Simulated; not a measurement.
## Simulated STM of 2H-MoSSe on Au(111)

Aim: Tersoff-Hamann images and vacuum spectra of 2H-MoSSe on Au(111).

Calculated with an electronic-structure code; plane-wave DFT, PBE-D3(BJ), built-in PAW, in the first sound run; inputs show where later runs differ.

Report form: the programs' logs are mostly left out.

## Step 1: The structure

The cell holds 25 atoms: 16 Au, 3 Se, 3 Mo and 3 S. Its edges and angles: a = 5.629 Å, b = 5.629 Å, c = 30.460 Å, α = 90.0°, β = 90.0°, γ = 120.0°. Vacuum lies along c.

## Step 2: Relaxing the slab

The structure is relaxed first, because levels and dipoles at a surface follow the positions of the outer atoms.

Input file input.yaml:

```yaml
crystal:
  lattice:
    - [5.6291651246, 0.0, 0.0]
    - [-2.8145825623, 4.875, 0.0]
    - [0.0, 0.0, 30.4598386731]
  atoms:
    - { symbol: Au, position: [0.0, 0.0, 0.2790559757] }
    - { symbol: Au, position: [0.0, 0.5, 0.2790559757] }
    - { symbol: Au, position: [0.5, 0.0, 0.2790559757] }
    - { symbol: Au, position: [0.5, 0.5, 0.2790559757] }
    - { symbol: Au, position: [0.33333333, 0.16666667, 0.3563902362] }
    - { symbol: Au, position: [0.33333333, 0.66666667, 0.3563902362] }
    - { symbol: Au, position: [0.83333333, 0.16666667, 0.3563902362] }
    - { symbol: Au, position: [0.83333333, 0.66666667, 0.3563902362] }
[... 13 atom lines left out ...]
    - { symbol: Mo, position: [0.16666667, 0.16666666, 0.6689199171] }
    - { symbol: S, position: [0.5, 0.5, 0.7209440243] }
    - { symbol: S, position: [0.83333333, 0.16666666, 0.7209440243] }
    - { symbol: S, position: [0.16666667, 0.83333333, 0.7209440243] }
kpoints:
  mp_grid: { grid: [6, 6, 1] }
hamiltonian:
  xc: pbe
  dispersion: d3bj
scf:
  occupations: { method: fermi_dirac, width: 0.1 }
  convergence: { dr2_threshold: 1.0e-08 }
efield:
  axis: 3
  dipole_correction: true
  ramp_position: 0.97
  ramp_width: 0.06
relax:
  f_tol: 0.015
  max_steps: 90
  constraints: [{ sites: [0, 1, 2, 3, 4, 5, 6, 7] }]
output:
  write_potential: true
  write_density: true
  volumetric_format: npy
```

Command:

```sh
$ dft run input.yaml --threads 4 --pin off --max-ram 12288MiB --backend cpu --events-out ev --progress --plain --runs-dir out
```

The job ended after 10 min (4 threads of Arm Neoverse V1, shared host; peak memory 4.4 GiB; 38 min of CPU time).

Relaxation path:

```tsv
step	energy less that of the first step (eV)	largest force component (eV/Å)
1	0.0000	1.3744
2	-0.4496	1.3240
3	-0.6064	0.1981
4	-0.6467	0.1161
5	-0.6490	0.0230
6	-0.6494	0.0174
7	-0.6495	0.0020
```

The run keeps the 3 symmetry operations that it works with, so distortions that break them were not tested.

The atoms that moved most (Å):

```tsv
atom	dx	dy	dz	length
Au16	0.000	0.000	0.305	0.305
Au13	-0.004	-0.007	0.241	0.241
Au15	-0.004	0.007	0.241	0.241
Au14	0.008	0.000	0.241	0.241
Se17	0.000	0.000	0.126	0.126
Se19	0.000	0.000	0.116	0.116
Se18	0.000	0.000	0.116	0.116
Au11	-0.002	0.002	0.103	0.103
```

This step gave:

- energy at zero smearing: -244387.5097 eV
- work function, upper face: 5.253 eV
- work function, lower face: 5.204 eV
- dipole along the normal: -0.007431 e·Å
- step between the vacuum levels: 0.04900 eV

The relaxation took 7 steps and lowered the energy by 0.65 eV; the largest force on the free atoms ends at 0.0020 eV/Å.

The work function of the upper face is 5.25 eV.

## Step 3: Images and spectra

This step: plane-wave DFT, PBE-D3(BJ), built-in PAW; Tersoff-Hamann images.

In the Tersoff-Hamann model the current follows the density of the states between the Fermi level and the bias, at the tip's place. That density is a faint tail, so the mesh is dense, empty bands are added and converged tightly, and narrow windows give the spectrum.

Input file input.yaml:

```yaml
crystal:
  lattice:
    - [5.6291651246, 0.0, 0.0]
    - [-2.8145825623, 4.875, 0.0]
    - [0.0, 0.0, 30.4598386731]
  atoms:
    - { symbol: Au, position: [0.0, 0.0, 0.2790559757] }
    - { symbol: Au, position: [0.0, 0.5, 0.2790559757] }
    - { symbol: Au, position: [0.5, 0.0, 0.2790559757] }
    - { symbol: Au, position: [0.5, 0.5, 0.2790559757] }
    - { symbol: Au, position: [0.3333333333, 0.1666666667, 0.3563902362] }
    - { symbol: Au, position: [0.3333333333, 0.6666666667, 0.3563902362] }
    - { symbol: Au, position: [0.8333333333, 0.1666666667, 0.3563902362] }
    - { symbol: Au, position: [0.8333333333, 0.6666666667, 0.3563902362] }
[... 13 atom lines left out ...]
    - { symbol: Mo, position: [0.1661922698, 0.1662513872, 0.6691747502] }
    - { symbol: S, position: [0.5, 0.5, 0.7190905395] }
    - { symbol: S, position: [0.8333333333, 0.1666666667, 0.7191713573] }
    - { symbol: S, position: [0.1666666667, 0.8333333333, 0.719162453] }
kpoints:
  mp_grid: { grid: [12, 12, 1] }
hamiltonian:
  xc: pbe
  dispersion: d3bj
scf:
  occupations: { method: fermi_dirac, width: 0.05 }
  convergence: { dr2_threshold: 1.0e-09 }
  n_extra_bands: 46
efield:
  axis: 3
  dipole_correction: true
  ramp_position: 0.97
  ramp_width: 0.06
output:
  band_densities:
    - { e_range: [-0.05, 0] }
    - { e_range: [-0.4, 0] }
    - { e_range: [-1.2, 0] }
    - { e_range: [0, 0.05] }
    - { e_range: [0, 0.4] }
    - { e_range: [0, 1.2] }
    - { e_range: [-2.0, -1.8] }
    - { e_range: [-1.8, -1.6] }
    - { e_range: [-1.6, -1.4] }
    - { e_range: [-1.4, -1.2] }
    - { e_range: [-1.2, -1.0] }
    - { e_range: [-1.0, -0.8] }
    - { e_range: [-0.8, -0.6] }
    - { e_range: [-0.6, -0.4] }
    - { e_range: [-0.4, -0.2] }
    - { e_range: [-0.2, 0.0] }
    - { e_range: [0.0, 0.2] }
    - { e_range: [0.2, 0.4] }
    - { e_range: [0.4, 0.6] }
    - { e_range: [0.6, 0.8] }
    - { e_range: [0.8, 1.0] }
    - { e_range: [1.0, 1.2] }
    - { e_range: [1.2, 1.4] }
    - { e_range: [1.4, 1.6] }
    - { e_range: [1.6, 1.8] }
    - { e_range: [1.8, 2.0] }
  band_residual_tolerance: 0.0001
  dos: { projected: true, e_range: [-5, 4] }
  write_potential: true
  write_density: true
  volumetric_format: npy
```

It took 7.3 min on 4 threads; peak memory 7.8 GiB.

Numbers from this step:

* energy at zero smearing: -244387.6216 eV
* work function, upper face: 5.247 eV
* dipole along the normal: -0.002150 e·Å
* decay constant at -0.05 V: 1.220 Å⁻¹
* decay constant at -0.4 V: 1.213 Å⁻¹
* decay constant at -1.2 V: 1.268 Å⁻¹
* decay constant at +0.05 V: 1.236 Å⁻¹
* decay constant at +0.4 V: 1.252 Å⁻¹
* decay constant at +1.2 V: 1.186 Å⁻¹

Tip height over the top atom over a1 and a2. Constant current at the density 2.439e-08 e/Å^3, sample bias -0.05 V.

Ten even steps from '0' (4.488 Å) to '9' (4.522 Å):
```
23577775321112333222
35789875310001221112
47899874200001111113
57999753100001111124
67887642000122211124
57775421112333221224
45544221234454321123
33332112356665321012
22211123567765310001
12111124678764200001
22111235677643100012
32111234666532000123
43211234554321112344
43210123332211234565
43100012221112346776
42000011111113468886
31000012111124578875
21001222211234678764
21123444322234566543
12345654321223444432
```
Columns: a1 from 0 to 0.95; rows upwards: a2 from 0 to 0.95.

Tip height over the top atom over a1 and a2. Constant current at the density 2.686e-06 e/Å^3, sample bias -0.4 V.

Values in Å, 12 rows by 16 columns, each cell a mean:
```
2.97 3.01 3.05 3.06 3.06 3.04 3.00 2.96 2.95 2.96 2.97 2.98 2.98 2.97 2.95 2.95
3.01 3.05 3.08 3.09 3.06 3.03 2.98 2.95 2.94 2.95 2.96 2.96 2.95 2.94 2.94 2.96
3.03 3.07 3.08 3.07 3.04 3.00 2.96 2.95 2.96 2.97 2.98 2.97 2.96 2.95 2.96 2.99
3.02 3.04 3.03 3.01 2.98 2.97 2.97 2.99 3.02 3.03 3.03 3.01 2.98 2.96 2.97 2.99
2.98 2.99 2.98 2.96 2.96 2.98 3.01 3.05 3.07 3.08 3.06 3.03 2.98 2.96 2.96 2.97
2.95 2.95 2.94 2.94 2.96 3.01 3.05 3.09 3.10 3.09 3.06 3.02 2.97 2.94 2.94 2.95
2.96 2.95 2.94 2.95 2.99 3.03 3.07 3.09 3.09 3.06 3.02 2.98 2.95 2.95 2.96 2.97
3.00 2.98 2.96 2.96 2.99 3.02 3.05 3.05 3.03 3.01 2.98 2.96 2.97 2.99 3.01 3.01
3.02 2.98 2.96 2.96 2.98 2.99 3.00 3.00 2.97 2.96 2.96 2.98 3.02 3.05 3.06 3.05
3.01 2.97 2.94 2.94 2.96 2.96 2.96 2.95 2.94 2.95 2.98 3.02 3.06 3.08 3.08 3.05
2.98 2.95 2.95 2.96 2.97 2.97 2.96 2.95 2.94 2.96 3.00 3.04 3.07 3.07 3.05 3.02
2.95 2.96 2.98 3.01 3.02 3.01 2.99 2.96 2.95 2.97 3.00 3.03 3.04 3.03 3.00 2.97
```
Columns: a1 from 0 to 0.95; rows upwards: a2 from 0 to 0.95.

Tip height over the top atom over a1 and a2. Constant current at the density 7.249e-08 e/Å^3, sample bias -0.4 V.

Values in Å, 12 rows by 16 columns, each cell a mean:
```
4.494 4.500 4.506 4.510 4.509 4.504 4.497 4.491 4.488 4.489 4.493 4.495 4.496 4.493 4.490 4.490
4.500 4.508 4.514 4.515 4.510 4.503 4.495 4.489 4.488 4.490 4.493 4.494 4.493 4.491 4.490 4.493
4.505 4.511 4.513 4.512 4.505 4.498 4.493 4.491 4.494 4.497 4.500 4.499 4.496 4.493 4.494 4.497
4.501 4.504 4.504 4.501 4.497 4.495 4.497 4.502 4.509 4.512 4.511 4.507 4.501 4.496 4.495 4.497
4.494 4.495 4.495 4.494 4.495 4.500 4.507 4.515 4.522 4.523 4.518 4.511 4.501 4.494 4.491 4.492
4.489 4.490 4.490 4.491 4.498 4.507 4.517 4.526 4.530 4.527 4.518 4.508 4.496 4.490 4.488 4.488
4.492 4.491 4.491 4.494 4.502 4.512 4.521 4.526 4.525 4.518 4.509 4.499 4.491 4.489 4.490 4.491
4.497 4.495 4.494 4.496 4.503 4.510 4.515 4.517 4.513 4.506 4.499 4.494 4.494 4.496 4.499 4.500
4.501 4.496 4.492 4.493 4.498 4.503 4.505 4.505 4.500 4.496 4.494 4.496 4.501 4.506 4.508 4.507
4.499 4.492 4.488 4.489 4.493 4.496 4.496 4.494 4.491 4.491 4.495 4.501 4.509 4.513 4.512 4.507
4.493 4.489 4.488 4.491 4.495 4.496 4.494 4.491 4.489 4.492 4.497 4.504 4.510 4.511 4.507 4.500
4.489 4.490 4.495 4.499 4.502 4.500 4.496 4.492 4.489 4.492 4.496 4.501 4.504 4.502 4.498 4.493
```
Columns: a1 from 0 to 0.95; rows upwards: a2 from 0 to 0.95.

Tip height over the top atom over a1 and a2. Constant current at the density 6.982e-05 e/Å^3, sample bias -1.2 V.

Ten even steps from '_' (2.89 Å) to '@' (3.12 Å):
```
::==++########++==::....::--======--::::
==++##%%@@%%##++--..____..::----::::::::
++##%%@@@@%%##==::______..::::::::..::--
**##@@@@@@##**--..____..::::::::::::::==
**##%%%%##**==::......::--------::::--==
**######**==--::::::==++++++==--::::--==
==++++++==--::::--++**####**++==::::::--
--====--::::::==++##%%%%%%##++--::....::
::::::::::::--++##%%@@@@%%##++::..____..
::::::..::--==**%%@@@@@@%%**==..______..
::::::::::--++##%%@@@@%%##++::..____..::
==--::::::--++##%%%%%%##++--::....::--==
++==--::::--++**####**++--::::::--==++++
**==--::::::==++++++==--::::--==**######
**==::......::--==----::::--==**##%%%%##
**--..____..::::::::::::::==**##@@@@@@##
==::______..::::::::..::--++##%%@@@@%%##
--..____..::----::::::::==++##%%@@%%##++
::....::--======--::::::==++########++==
::::--==******++==::::::--==******++==::
```
Columns: a1 from 0 to 0.95; rows upwards: a2 from 0 to 0.95.

Density over a1 and a2. Constant height 4.5 Å over the top atom, sample bias -0.05 V.

Ten even steps from '_' (2.37 × 1e-8 e/Å³) to '@' (2.58 × 1e-8 e/Å³):
```
::--++**####**++--::......::------::::..
--++##%%@@%%##++--..______..::::......::
==**%%@@@@%%**==::________............--
++##@@@@@@##++--..________..........::--
**##%%%%##**==::..____..::::::......::==
++**##**++==::......::------::::....::==
==++++==--::....::--==++++==--::....::--
--------::....::--++******++--::......::
::::::......::--++**####**++--..______..
............::==**##%%##**==::________..
::::......::--++**####**++--..______....
--::......::--++******++--::______..::--
==--::....::--==++++==--::......::--====
==--::..__..::------::::....::--==++**++
++--..______..::::::......::--++**####**
==::________..............--==**%%%%%%**
--..______..............::==++##%%%%##++
::..____..::::::::....::--==**##%%##**==
......::--====----::..::--==++****++==--
..::--==++**++==--::....::--==++====--::
```
Columns: a1 from 0 to 0.95; rows upwards: a2 from 0 to 0.95.

The local density of states 4 A over the top atom by energy, zero at the Fermi level; values in e/(Å³ eV):

```tsv
energy (eV)	mean over the cell	over S (atom 23)	over Mo (atom 20)
-1.90	1.1e-6	2.9e-6	6.4e-7
-1.70	1.2e-6	1.8e-6	8.8e-7
-1.50	6.1e-6	8.8e-6	4.5e-6
-1.30	5.9e-6	8.0e-6	4.5e-6
-1.10	1.0e-5	1.2e-5	9.4e-6
-0.90	1.5e-5	1.7e-5	1.4e-5
-0.70	1.3e-6	1.4e-6	1.3e-6
-0.50	3.6e-7	4.3e-7	3.0e-7
-0.30	1.3e-7	1.4e-7	1.1e-7
-0.10	1.1e-6	1.2e-6	1.1e-6
-0.03	1.7e-6	1.8e-6	1.6e-6
0.03	2.1e-6	2.5e-6	1.9e-6
0.10	1.4e-6	1.8e-6	1.3e-6
0.30	6.4e-7	7.6e-7	5.8e-7
0.50	1.3e-6	1.5e-6	1.1e-6
0.70	1.3e-6	1.6e-6	1.1e-6
0.90	3.4e-7	4.9e-7	2.7e-7
1.10	8.7e-6	9.2e-6	8.3e-6
1.30	1.9e-5	1.9e-5	1.8e-5
1.50	1.2e-5	1.0e-5	1.2e-5
1.70	9.5e-5	9.5e-5	9.4e-5
1.90	6.1e-5	6.4e-5	6.0e-5
```

States from -1.2 to 0 eV. Table of planar mean of the window's density by height over the top atom:

```tsv
height over the top atom (Å)	planar mean of the window's density (e/Å³)
1.50	0.00239
1.75	0.00135
2.00	7.6e-4
2.25	4.2e-4
2.50	2.3e-4
2.75	1.3e-4
3.00	7.0e-5
3.25	3.8e-5
3.50	2.0e-5
3.75	1.1e-5
4.00	5.7e-6
4.25	3.0e-6
4.50	1.6e-6
4.75	8.4e-7
5.00	4.4e-7
5.25	2.3e-7
5.50	1.2e-7
5.75	6.4e-8
6.00	3.3e-8
6.25	1.8e-8
6.50	9.2e-9
6.75	4.8e-9
7.00	2.5e-9
```

Projected DOS per atom over height of the atomic layer and energy from the Fermi level. Layers: Au4 Au4 Au4 Au4 Se3 Mo3 S3 from below.

Values in states/eV, 22 rows by 7 columns, each cell a mean:
```
0.14 0.18 0.22 0.20 0.17 0.32 0.14
0.12 0.13 0.14 0.18 0.50 0.97 0.51
0.10 0.12 0.13 0.11 0.44 0.85 0.47
0.14 0.16 0.16 0.17 0.41 0.98 0.47
0.10 0.13 0.13 0.14 0.65 1.61 0.75
0.25 0.26 0.26 0.27 0.67 2.74 0.96
0.12 0.14 0.13 0.11 0.64 2.50 0.37
0.27 0.27 0.26 0.24 0.20 0.66 0.08
0.18 0.17 0.15 0.14 0.07 0.23 0.03
0.32 0.33 0.34 0.30 0.09 0.15 0.02
0.24 0.18 0.19 0.24 0.07 0.08 0.01
0.26 0.21 0.22 0.24 0.05 0.25 0.08
0.31 0.26 0.27 0.34 0.39 1.61 0.61
0.73 0.35 0.37 0.61 0.50 1.40 0.63
2.03 2.23 1.90 1.59 0.87 0.53 0.59
2.53 2.11 2.02 2.06 1.07 1.10 0.71
2.61 1.77 1.80 2.70 0.69 0.58 0.70
2.04 1.37 1.78 2.17 0.50 1.01 0.99
2.21 1.47 2.00 2.47 0.68 1.06 1.02
2.27 1.60 1.72 2.08 0.78 1.14 1.43
2.63 2.17 2.12 2.46 0.56 0.68 0.81
1.86 2.05 1.99 1.99 0.77 0.64 0.82
```
Columns: height of the atomic layer (Å) from 8.5 to 21.9 (not evenly spaced); rows upwards: energy from the Fermi level (eV) from -4.97 to 3.92.

Band density in the ca plane at fractional y = 0.500, with atoms of Au and Se and Mo and S within 0.2 Å of it.

Values in units of 1e-3 Å⁻³, 8 rows by 16 columns, each cell a mean:
```
0.7 0.9 0.9 1.0 1.0 0.4 2.5 2.0 0.5 0.1 0.2 1.3 0.3 0.0 0.0 0.0
0.7 1.0 0.6 0.6 1.0 0.7 0.6 0.9 0.3 0.1 0.5 1.3 0.1 0.0 0.0 0.0
0.6 1.0 0.7 0.7 0.9 0.6 0.8 0.8 0.3 0.6 0.4 0.6 0.2 0.1 0.0 0.0
1.0 1.0 1.1 1.0 1.0 0.4 4.2 3.0 0.4 0.4 0.3 0.1 0.2 0.3 0.1 0.0
0.7 1.0 1.0 1.0 1.0 0.4 2.9 2.2 0.4 0.8 0.3 0.1 0.1 0.2 0.0 0.0
0.7 1.1 0.7 0.6 1.0 0.7 0.6 0.7 0.2 0.4 0.1 0.1 0.1 0.0 0.0 0.0
0.6 1.0 0.7 0.7 1.0 0.6 0.7 1.1 0.3 0.1 0.0 0.1 0.1 0.0 0.0 0.0
0.9 0.9 1.0 1.0 1.1 0.5 3.8 2.6 0.6 0.1 0.1 0.3 0.1 0.0 0.0 0.0
```
Columns run along c (16.0 Å, from fractional 0.30 to 0.83 of the cell), rows up along a (5.6 Å). Atoms in or near the plane, at fractional coordinates: Au at (0.52, 0.00), Au at (0.52, 0.50), Se at (0.61, 0.50), Mo at (0.67, 0.83), S at (0.72, 0.50).

Band density in the ca plane at fractional y = 0.500, with atoms of Au and Se and Mo and S within 0.2 Å of it.

Ten even steps from '0' (-0.75 × 1e-2 Å⁻³) to '9' (4.42 × 1e-2 Å⁻³), each cell a mean:
```
31122211112221113585432111111112221111111111
21222221112222112353322111112222321111111111
22222221122222212222221111112223331111111111
22222221122222212222221111112222221111111111
22222221122222212222221112111222111111111111
21222221112222112354321123221111111111111111
31122211112221124686531133111111111111111111
31122211112221125797631133012111111111111111
21222221112221123465321133211111111111111111
22222221112222112233221122211111111111111111
22222221122222212222221111111111111111111111
22222221122222212222221111111111111111111111
22222221122222112233221111111111111111111111
21222211112222112464332111111111111111111111
31122211112221124696432111111111111111111111
```
Columns run along c (16.0 Å, from fractional 0.30 to 0.83 of the cell), rows up along a (5.6 Å). Atoms in or near the plane, at fractional coordinates: Au at (0.52, 0.00), Au at (0.52, 0.50), Se at (0.61, 0.50), Mo at (0.67, 0.83), S at (0.72, 0.50).

Band density in the ca plane at fractional y = 0.500, with atoms of Au and Se and Mo and S within 0.2 Å of it.

Ten even steps from '0' (-0.02 Å⁻³) to '9' (0.15 Å⁻³), each cell a mean:
```
11111111123473321111112376322111111111111111
11112221112343221111125776642111111111111111
21112222111222211111136977852111111111111111
21122322111222111111123576432111111111111111
21112222111222211112222354222211111111111111
11112221122353221123222222222222111111111111
11111111125585521232112211122243211111111111
11111111126796631231012211122254211111111111
11111211123474321133212211122233211111111111
11112221112232211122211221111122111111111111
21112322111222111111111222111111111111111111
21112322111222211111111222111111111111111111
11112221112232221111111222111111111111111111
11111221112363321111111222211111111111111111
11111111124594421111111244211111111111111111
```
Columns run along c (16.0 Å, from fractional 0.38 to 0.90 of the cell), rows up along a (5.6 Å). Atoms in or near the plane, at fractional coordinates: Au at (0.52, 0.00), Au at (0.52, 0.50), Se at (0.61, 0.50), Mo at (0.67, 0.83), S at (0.72, 0.50).

By hand: a state at energy E under a flat barrier decays with κ = 0.512 √(barrier in eV) Å⁻¹. For the window at +0.05 V the mean barrier is 5.25 − (+0.03) = 5.22 eV, so κ = 1.17 Å⁻¹ for states at the zone centre; the fit gives 1.24 Å⁻¹. It is larger, as for states with momentum along the surface, which decay faster.

Over the biases and setpoints the corrugation runs from 0.035 to 0.26 Å.

(Part 1 of 2 ends here.)

[Logs are printed without paths, hosts, clocks, repeated set-up lines and the standing remarks that a program may print on its own settings, such as how far it seeks lower states.]

[Hosts, paths, dates, database ids (printed as entryN), source tags and the programs' standing remarks are cut or masked in the printed files.]
